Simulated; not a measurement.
# The 1T-PtSe2 bilayer (AA) between two gates, part 2 of 3

How do the bands of the 1T-PtSe2 bilayer (AA) follow a displacement field between two gates?

Plane-wave DFT, PBE-D3(BJ), built-in PAW (the session's first sound run).

So far. Step 2 (Relaxing the slab): The lattice constant a goes from 3.750 to 3.735 Å.

### 3. Gated layer, displacement field 0, start network

The slab is cut off from its images along the normal. Two sheets of opposite charge stand for the gates, so the stack stays neutral in a displacement field; barriers ahead of the sheets keep electrons from leaking to them. The uncharged case sets the zero.

The cell differs from the one that the last finished run ended in (c 46.235 → 45.181 Å).

Input file input.yaml:

```yaml
crystal:
  lattice:
    - [3.7350412279, 0.0, 0.0]
    - [-1.867520614, 3.2346405876, 0.0]
    - [0.0, 0.0, 45.1812800682]
  atoms:
    - { symbol: Se, position: [0.6666666667, 0.3333333333, 0.4161015352] }
    - { symbol: Pt, position: [0.0, 0.0, 0.4453421892] }
    - { symbol: Se, position: [0.3333333333, 0.6666666667, 0.4738605344] }
    - { symbol: Se, position: [0.6666666667, 0.3333333333, 0.5261394656] }
    - { symbol: Pt, position: [0.0, 0.0, 0.5546578108] }
    - { symbol: Se, position: [0.3333333333, 0.6666666667, 0.5838984648] }
  periodic: [true, true, false]
  symmetry: { detect: true }
kpoints:
  mp_grid: { grid: [24, 24, 1] }
  band_path:
    path: [[0, 0, 0], [0.5, 0, 0], [0.33333333, 0.33333333, 0], [0, 0, 0]]
    npoints: 16
hamiltonian:
  xc: pbe
  dispersion: d3bj
scf:
  occupations: { method: fermi_dirac, width: 0.02585 }
  convergence: { dr2_threshold: 1.0e-10 }
output:
  forces: true
  eigenvalues: true
  dos: { projected: true, e_range: [-3, 3], de: 0.01 }
  write_potential: true
  write_density: true
  volumetric_format: npy
  elf: true
external_charges:
  - { charge: 0, barrier: 10, axis: 3, height: 29.881, sigma: 0.25 }
  - { charge: 0, barrier: 10, axis: 3, height: 15.3, sigma: 0.25 }
```

Started as:

```bash
$ dft run input.yaml --threads 4 --pin off --max-ram 8192MiB --backend cpu --events-out ev --progress --plain --runs-dir out
```

Numbers of over 12 decimals in the logs are rounded to 6 here.

The log of the run:

```text
[...]
Crystal: 6 atoms, lattice volume = 545.858 Å³
Basis set: ecut = 420 eV, 10723 PW (Γ), exchange–correlation on 50×50×640 points (8 copies of the dense FFT grid, shifted against one another)
Bands: 60, of which v1, the nominal top of the filled ones, is band 50 counted from 1 (49 counted from 0)
Symmetry: 6 space group operations
k-points: 61 of 576 (time reversal used)
[...]
SCF iter   1: F=—  HF=-46926.935419 eV  |F-HF|=—  |Δ(HF+E_count)|=         —  Δρ=1.98e-3  dr2=4.83e-2  ethr=1.77e-3  ⟨swp⟩=19.5  Hψ=25900  notcnv=0  defer=34
[...]
SCF iter  10: F=-46926.920065 eV  HF=-46926.920065 eV  |F-HF|=9.75e-10  |Δ(HF+E_count)|=   3.49e-9  Δρ=5.57e-8  dr2=3.84e-11  ethr=1.00e-12  ⟨swp⟩=25.8  Hψ=32481  notcnv=0
SCF 1 converged in 10 iterations: F = -46926.920065 eV  dr2 = 3.84e-11
[...]
NSCF: frozen V_eff on 49 k-points
WARN: The output density's exchange-correlation potential varies sharply where the density is thin. Do not read a vacuum level from v_tot or v_xc, or from such a field of the output density. On a cell that repeats whose density bears no net charge and no dipole along the vacuum's axis use v_es (v_loc + v_h of the components); under efield.dipole_correction with no amplitude use v_es + v_field, which holds any externa [...]
SCF converged after 10 iterations
Free energy (F): -46926.920065 eV
[...]
Internal energy: -46926.919902 eV  (E = F + TS)
E sigma→0 (E₀):  -46926.919983 eV
Entropy (-TS):   -0.000163 eV (-0.027 meV/atom)
Fermi energy:    -4.629550 eV
[...]
--- Forces (eV/Å), atoms and charges each counted from 1 ---
  atom   1  Se     0.00000000     0.00000000     0.00810999
  atom   2  Pt    -0.00000000    -0.00000000    -0.00117053
  atom   3  Se    -0.00000000     0.00000000    -0.00138134
  atom   4  Se     0.00000000     0.00000000     0.00138067
  atom   5  Pt     0.00000000     0.00000000     0.00117113
  atom   6  Se    -0.00000000     0.00000000    -0.00811637
  external charge   1     0.00000000     0.00000000     0.00865191
  external charge   2     0.00000000     0.00000000    -0.00864523
  max |Σ_I F_I| component, the external charges' with the atoms': 2.34e-7 eV/Å
--- Band table (eV; the first three rows and the last of 61) ---
  k-point 0: bands = [... 46 lower, -5.9899, -5.6719, -5.6719, -5.0208, -3.0828, -3.0828, -2.5530, -2.5530, ... 6 higher]
  k-point 1: bands = [... 46 lower, -5.9877, -5.7015, -5.6679, -4.9236, -3.2159, -3.1186, -2.6904, -2.5744, ... 6 higher]
  k-point 2: bands = [... 46 lower, -5.9882, -5.7716, -5.6617, -4.7716, -3.4889, -3.2117, -3.0358, -2.6338, ... 6 higher]
  k-point 60: bands = [... 46 lower, -6.9512, -6.9512, -6.5078, -6.5078, -4.3236, -4.3236, -3.1689, -3.1689, ... 6 higher]
```

Elapsed: 3.1 min, on 4 threads of AMD EPYC (Zen 3), shared host; peak memory 2.1 GiB.

In the SCF lines HF is the Harris–Foulkes energy and dr2 the Hartree energy of the density residual, in eV; the loop may stop once dr2 is under the threshold and the program's other checks hold. Hψ counts applications of the Hamiltonian.

Numbers from this step:

* energy at zero smearing: -46926.9200 eV
* gap along the path: 0.2243 eV
* smallest direct gap along the path: 0.8001 eV
* gap, the smaller of path and mesh: 0.2243 eV
* potential beyond the upper barrier and gate, less the barrier, from the Fermi level: 4.630 eV

Running mean over a fixed 2.7 Å (it still follows the layers) of the planar mean; beyond a gate it holds the 10 eV model barrier. Table of electron's electrostatic potential energy less the Fermi level by z:

```tsv
z (Å)	electron's electrostatic potential energy less the Fermi level (eV)
4	14.6
6	14.6
8	14.6
10	14.6
12	14.6
14	14.2
16	6.95
18	0.0625
20	-8.53
22	-2.47
24	-6.27
26	-6.73
28	2.86
30	10.1
32	14.6
34	14.6
36	14.6
38	14.6
40	14.6
```

The density of states has structure finer than the step of the table below, so its rows give means over 0.2 eV, whole bins alone (the curve runs from -3 to 2.11 eV). Peaks (eV: height): -2.35: 11.4, -2.01: 11.7, -1.86: 11.1, -1.45: 8.62, -1.36: 8.57, 1.15: 8.83, 1.57: 9.03.

The density of states by energy, zero at the Fermi level of the run, which the smearing sets inside the gap; means over each step:

energy (eV), density of states (states/eV a cell) and a bar:
```
     -2.8        3.7 #################
     -2.6        4.2 ###################
     -2.4        6.4 #############################
     -2.2        4.4 ####################
     -2.0        6.5 ##############################
     -1.8        5.3 ########################
     -1.6        5.5 #########################
     -1.4        5.7 ##########################
     -1.2        4.0 ##################
     -1.0        2.3 ##########
     -0.8        1.4 #######
     -0.6        0.6 ###
     -0.4        0.4 ##
     -0.2        0.8 ####
      0.0        0.0 
      0.2        2.4 ###########
      0.4        4.2 ###################
      0.6        2.5 ############
      0.8        4.5 #####################
      1.0        4.5 ####################
      1.2        5.9 ###########################
      1.4        5.5 #########################
      1.6        6.1 ############################
      1.8        3.2 ###############
      2.0        1.0 ####
```

Projected DOS per atom over height of the atomic layer and energy from the Fermi level. Layers: Se Pt Se Se Pt Se from below.

Ten even steps from '_' (0.02 states/eV) to '@' (1.28 states/eV), each cell a mean:
```
............
==--++++--==
##**@@@@**##
**++%%%%++**
**++****++**
**++++++++**
----::::----
****----****
....____....
____________
____________
____________
::__....__::
++..====..++
**::====::**
@@++%%%%++@@
##++****++##
%%%%####%%%%
****++++****
##@@****@@##
==**====**==
==**====**==
```
Columns: height of the atomic layer (Å) from 18.8 to 26.4 (not evenly spaced); rows upwards: energy from the Fermi level (eV) from -2.98 to 2.07.

The electronic bands at the labelled points (eV, zero at the Fermi level of the run, which the smearing sets inside the gap):

```tsv
point	band 47	band 48	band 49	band 50	band 51	band 52	band 53	band 54
Γ	-1.36	-1.04	-1.04	-0.39	1.55	1.55	2.08	2.08
halfway	-1.72	-1.47	-1.34	-0.86	0.11	1.08	1.24	1.78
M	-3.02	-2.87	-2.75	-1.81	0.96	1.17	1.54	1.99
halfway	-2.68	-2.36	-2.06	-1.67	0.64	0.81	1.12	1.75
K	-2.32	-2.32	-1.88	-1.88	0.31	0.31	1.46	1.46
halfway	-1.73	-1.58	-1.51	-0.84	0.45	0.76	0.79	1.66
Γ	-1.36	-1.04	-1.04	-0.39	1.55	1.55	2.08	2.08
```

ELF in the ca plane at fractional y = 0.000, with atoms of Pt within 0.2 Å of it. It is the smooth field of the valence electrons, not physical close to the nuclei.

Ten even steps from '0' (0.00) to '9' (0.68), each cell a mean:
```
00000000000000000001358999742100024699985320
00000000000000000012345786443100134468754321
00000000000000001345654444565311356544445665
00000000000000024688885334688622588743357888
00000000000000136899986324788733688742258999
00000000000000125899986324788632688742358999
00000000000000012567775334677421467643346776
00000000000000000123444565444200244446644443
00000000000000000002346998542100123579974321
00000000000000000001359999842100024799996420
```
Columns run along c (16.0 Å, from fractional 0.25 to 0.61 of the cell), rows up along a (3.7 Å). Atoms in or near the plane, at fractional coordinates: Pt at (0.45, 0.00), Pt at (0.55, 0.00).

Valence density in the ca plane at fractional y = 0.000, with atoms of Pt within 0.2 Å of it. It is the smooth field of the valence electrons, not physical close to the nuclei.

Ten steps, logarithmic in the rise over the least value, from '0' (0 e/Å³) to '9' (11 e/Å³), each cell a mean:
```
00000000000000000001247998631000013589974210
00000000000000000001235776421100012467753210
00000000000000000011223444322111122334432211
00000000000000000012222222222211122222222221
00000000000000000112332222232211223222222322
00000000000000000112222222232211223222222221
00000000000000000012223333322111122233332221
00000000000000000001234565321100112356643211
00000000000000000001236897531000012578874210
00000000000000000001248999631000013689985210
```
Columns run along c (16.0 Å, from fractional 0.25 to 0.61 of the cell), rows up along a (3.7 Å). Atoms in or near the plane, at fractional coordinates: Pt at (0.45, 0.00), Pt at (0.55, 0.00).

Electrostatic potential energy in the ca plane at fractional y = 0.000, with atoms of Pt within 0.2 Å of it. With pseudopotentials it is smooth inside the atoms' cores, unlike the true potential.

Ten even steps from '0' (-72 eV) to '9' (10 eV), each cell a mean:
```
99999999999988888888872000478888887510026888
99999999999988888888875223688888888742257888
99999999999988888888887767788888888776678888
99999999999988888888788888878888887888888788
99999999999988888887778888777888877788887778
99999999999988888888778888877888877788887778
99999999999988888888888777888888888877788888
99999999999988888888886545788888888764467888
99999999999988888888873001578888888620037888
99999999999988888888861000478888887400016888
```
Columns run along c (16.0 Å, from fractional 0.25 to 0.61 of the cell; values clipped at the 3rd and 97th percentile), rows up along a (3.7 Å). Atoms in or near the plane, at fractional coordinates: Pt at (0.45, 0.00), Pt at (0.55, 0.00).

The gap, the smaller of path and mesh, is 0.224 eV.

### 4. Gated layer, displacement field 0.905 V/nm

Edit input.yaml of step 3 so:

```diff
@@ -28,3 +28,2 @@
   eigenvalues: true
-  dos: { projected: true, e_range: [-3, 3], de: 0.01 }
   write_potential: true
@@ -32,5 +31,6 @@
   volumetric_format: npy
-  elf: true
 external_charges:
   - { charge: 0, barrier: 10, axis: 3, height: 29.881, sigma: 0.25 }
+  - { charge: -0.006041, axis: 3, height: 31.381, sigma: 0.5 }
   - { charge: 0, barrier: 10, axis: 3, height: 15.3, sigma: 0.25 }
+  - { charge: 0.006041, axis: 3, height: 13.8, sigma: 0.5 }
```

The log of the run:

```text
[...]
Crystal: 6 atoms, lattice volume = 545.858 Å³
Basis set: ecut = 420 eV, 10723 PW (Γ), exchange–correlation on 50×50×640 points (8 copies of the dense FFT grid, shifted against one another)
Bands: 60, of which v1, the nominal top of the filled ones, is band 50 counted from 1 (49 counted from 0)
Symmetry: 6 space group operations
k-points: 61 of 576 (time reversal used)
[...]
SCF iter   1: F=—  HF=-46928.470939 eV  |F-HF|=—  |Δ(HF+E_count)|=         —  Δρ=3.91e-2  dr2=8.73e0  ethr=3.10e-3  ⟨swp⟩=19.9  Hψ=25490  notcnv=0  defer=1
[...]
SCF iter  13: F=-46926.918037 eV  HF=-46926.918037 eV  |F-HF|=2.98e-9  |Δ(HF+E_count)|=   3.19e-9  Δρ=6.87e-8  dr2=2.90e-11  ethr=1.00e-12  ⟨swp⟩=24.5  Hψ=34529  notcnv=0
SCF 1 converged in 13 iterations: F = -46926.918037 eV  dr2 = 2.90e-11
[...]
SCF converged after 13 iterations
Free energy (F): -46926.918037 eV
[...]
Internal energy: -46926.917874 eV  (E = F + TS)
E sigma→0 (E₀):  -46926.917956 eV
Entropy (-TS):   -0.000164 eV (-0.027 meV/atom)
Fermi energy:    -4.630057 eV
[...]
--- Forces (eV/Å), atoms and charges each counted from 1 ---
  atom   1  Se     0.00000000     0.00000000     0.00709218
  atom   2  Pt    -0.00000000    -0.00000000    -0.00232539
  atom   3  Se    -0.00000000    -0.00000000     0.00110162
  atom   4  Se     0.00000000     0.00000000     0.00366628
  atom   5  Pt     0.00000000     0.00000000     0.00005160
  atom   6  Se    -0.00000000     0.00000000    -0.00858428
  external charge   1     0.00000000     0.00000000     0.00816455
  external charge   2     0.00000000     0.00000000    -0.00027349
  external charge   3     0.00000000     0.00000000    -0.00916488
  external charge   4     0.00000000     0.00000000     0.00027306
  max |Σ_I F_I| component, the external charges' with the atoms': 1.25e-6 eV/Å
--- Band table (eV; the first three rows and the last of 61) ---
  k-point 0: bands = [... 46 lower, -5.9906, -5.6721, -5.6721, -5.0213, -3.0834, -3.0834, -2.5533, -2.5533, ... 6 higher]
  k-point 1: bands = [... 46 lower, -5.9885, -5.7016, -5.6681, -4.9240, -3.2166, -3.1192, -2.6907, -2.5747, ... 6 higher]
  k-point 2: bands = [... 46 lower, -5.9889, -5.7716, -5.6619, -4.7721, -3.4896, -3.2123, -3.0360, -2.6341, ... 6 higher]
  k-point 60: bands = [... 46 lower, -6.9525, -6.9512, -6.5135, -6.5027, -4.3295, -4.3189, -3.1715, -3.1670, ... 6 higher]
```

It took 3.5 min on 4 threads; peak memory 1.9 GiB.

This step gave:

| Property | Result |
| --- | --- |
| energy at zero smearing | -46926.9180 eV |
| gap along the path | 0.2242 eV |
| smallest direct gap along the path | 0.8000 eV |
| gap, the smaller of path and mesh | 0.2242 eV |
| potential beyond the upper barrier and gate, less the barrier, from the Fermi level | 4.991 eV |

The electronic bands at the labelled points (eV, zero at the Fermi level of the run, which the smearing sets inside the gap):

```tsv
point	band 47	band 48	band 49	band 50	band 51	band 52	band 53	band 54
Γ	-1.36	-1.04	-1.04	-0.39	1.55	1.55	2.08	2.08
halfway	-1.72	-1.47	-1.34	-0.86	0.11	1.08	1.24	1.78
M	-3.02	-2.87	-2.75	-1.81	0.96	1.17	1.54	1.99
halfway	-2.68	-2.36	-2.06	-1.67	0.64	0.81	1.12	1.75
K	-2.32	-2.32	-1.88	-1.87	0.30	0.31	1.46	1.46
halfway	-1.73	-1.58	-1.50	-0.84	0.45	0.76	0.79	1.66
Γ	-1.36	-1.04	-1.04	-0.39	1.55	1.55	2.08	2.08
```

The gap, the smaller of path and mesh, is 0.224 eV.

### 5. Gated layer, displacement field 1.81 V/nm

Edit input.yaml of step 4 so:

```diff
@@ -33,4 +33,4 @@
   - { charge: 0, barrier: 10, axis: 3, height: 29.881, sigma: 0.25 }
-  - { charge: -0.006041, axis: 3, height: 31.381, sigma: 0.5 }
+  - { charge: -0.012082, axis: 3, height: 31.381, sigma: 0.5 }
   - { charge: 0, barrier: 10, axis: 3, height: 15.3, sigma: 0.25 }
-  - { charge: 0.006041, axis: 3, height: 13.8, sigma: 0.5 }
+  - { charge: 0.012082, axis: 3, height: 13.8, sigma: 0.5 }
```

The log of the run:

```text
[...]
Crystal: 6 atoms, lattice volume = 545.858 Å³
Basis set: ecut = 420 eV, 10723 PW (Γ), exchange–correlation on 50×50×640 points (8 copies of the dense FFT grid, shifted against one another)
Bands: 60, of which v1, the nominal top of the filled ones, is band 50 counted from 1 (49 counted from 0)
Symmetry: 6 space group operations
k-points: 61 of 576 (time reversal used)
[...]
--- Band table (eV; the first three rows and the last of 61) ---
  k-point 0: bands = [... 46 lower, -5.9930, -5.6728, -5.6728, -5.0227, -3.0854, -3.0854, -2.5542, -2.5542, ... 6 higher]
  k-point 1: bands = [... 46 lower, -5.9909, -5.7021, -5.6688, -4.9254, -3.2186, -3.1212, -2.6916, -2.5757, ... 6 higher]
  k-point 2: bands = [... 46 lower, -5.9913, -5.7713, -5.6626, -4.7735, -3.4917, -3.2143, -3.0369, -2.6351, ... 6 higher]
  k-point 60: bands = [... 46 lower, -6.9551, -6.9526, -6.5198, -6.4982, -4.3366, -4.3154, -3.1750, -3.1660, ... 6 higher]
[key lines of the parts left out:]
SCF converged after 14 iterations
Free energy (F): -46926.911955 eV
Fermi energy:    -4.631626 eV
```

It took 3.5 min on 4 threads; peak memory 1.9 GiB; 13 min of CPU time.

The electronic bands at the labelled points (eV, zero at the Fermi level of the run, which the smearing sets inside the gap):

```tsv
point	band 47	band 48	band 49	band 50	band 51	band 52	band 53	band 54
Γ	-1.36	-1.04	-1.04	-0.39	1.55	1.55	2.08	2.08
halfway	-1.73	-1.47	-1.34	-0.86	0.11	1.08	1.24	1.78
M	-3.02	-2.87	-2.75	-1.81	0.96	1.17	1.54	1.99
halfway	-2.68	-2.36	-2.06	-1.67	0.64	0.81	1.12	1.75
K	-2.32	-2.32	-1.89	-1.87	0.30	0.32	1.46	1.47
halfway	-1.73	-1.59	-1.50	-0.84	0.45	0.75	0.80	1.66
Γ	-1.36	-1.04	-1.04	-0.39	1.55	1.55	2.08	2.08
```

The gap, the smaller of path and mesh, is 0.224 eV.

### 6. Gated layer, displacement field 2.71 V/nm

Edit input.yaml of step 5 so:

```diff
@@ -33,4 +33,4 @@
   - { charge: 0, barrier: 10, axis: 3, height: 29.881, sigma: 0.25 }
-  - { charge: -0.012082, axis: 3, height: 31.381, sigma: 0.5 }
+  - { charge: -0.018122, axis: 3, height: 31.381, sigma: 0.5 }
   - { charge: 0, barrier: 10, axis: 3, height: 15.3, sigma: 0.25 }
-  - { charge: 0.012082, axis: 3, height: 13.8, sigma: 0.5 }
+  - { charge: 0.018122, axis: 3, height: 13.8, sigma: 0.5 }
```

The log of the run:

```text
[...]
Crystal: 6 atoms, lattice volume = 545.858 Å³
Basis set: ecut = 420 eV, 10723 PW (Γ), exchange–correlation on 50×50×640 points (8 copies of the dense FFT grid, shifted against one another)
Bands: 60, of which v1, the nominal top of the filled ones, is band 50 counted from 1 (49 counted from 0)
Symmetry: 6 space group operations
k-points: 61 of 576 (time reversal used)
[...]
--- Band table (eV; the first three rows and the last of 61) ---
  k-point 0: bands = [... 46 lower, -5.9970, -5.6738, -5.6738, -5.0250, -3.0888, -3.0888, -2.5558, -2.5558, ... 6 higher]
  k-point 1: bands = [... 46 lower, -5.9948, -5.7029, -5.6699, -4.9278, -3.2220, -3.1246, -2.6931, -2.5772, ... 6 higher]
  k-point 2: bands = [... 46 lower, -5.9952, -5.7710, -5.6637, -4.7759, -3.4953, -3.2176, -3.0383, -2.6367, ... 6 higher]
  k-point 60: bands = [... 46 lower, -6.9591, -6.9555, -6.5267, -6.4943, -4.3448, -4.3130, -3.1793, -3.1658, ... 6 higher]
[key lines of the parts left out:]
SCF converged after 14 iterations
Free energy (F): -46926.901820 eV
Fermi energy:    -4.634242 eV
```

The job ended after 3.4 min (4 threads; peak memory 1.9 GiB; 13 min of CPU time).

Electronic bands along the path, in eV, zero at the Fermi level of the run, which the smearing sets inside the gap:

```tsv
point	band 47	band 48	band 49	band 50	band 51	band 52	band 53	band 54
Γ	-1.36	-1.04	-1.04	-0.39	1.55	1.55	2.08	2.08
halfway	-1.73	-1.47	-1.33	-0.86	0.11	1.08	1.24	1.78
M	-3.03	-2.86	-2.75	-1.81	0.96	1.17	1.54	2.00
halfway	-2.68	-2.36	-2.05	-1.67	0.64	0.81	1.12	1.75
K	-2.32	-2.32	-1.89	-1.86	0.29	0.32	1.46	1.47
halfway	-1.73	-1.59	-1.50	-0.83	0.44	0.74	0.81	1.66
Γ	-1.36	-1.04	-1.04	-0.39	1.55	1.55	2.08	2.08
```

The gap, the smaller of path and mesh, is 0.224 eV.

[end of part 2 of 3]

[Logs are printed without paths, hosts, clocks, repeated set-up lines and the standing remarks that a program may print on its own settings, such as how far it seeks lower states.]

[Hosts, paths, dates, database ids (printed as entryN), source tags and the programs' standing remarks are cut or masked in the printed files.]

[Maps of the electrostatic potential energy from the program leave out the sawtooth potential of an applied field or a dipole correction, so their vacuum need not be flat; planar profiles and work functions include it.]

[The density of states shown here was stored with 400 of the rows of the run's finer table, so its peaks can read low, often by over a quarter, or be missed, and its means over a window can be off by a tenth or more.]
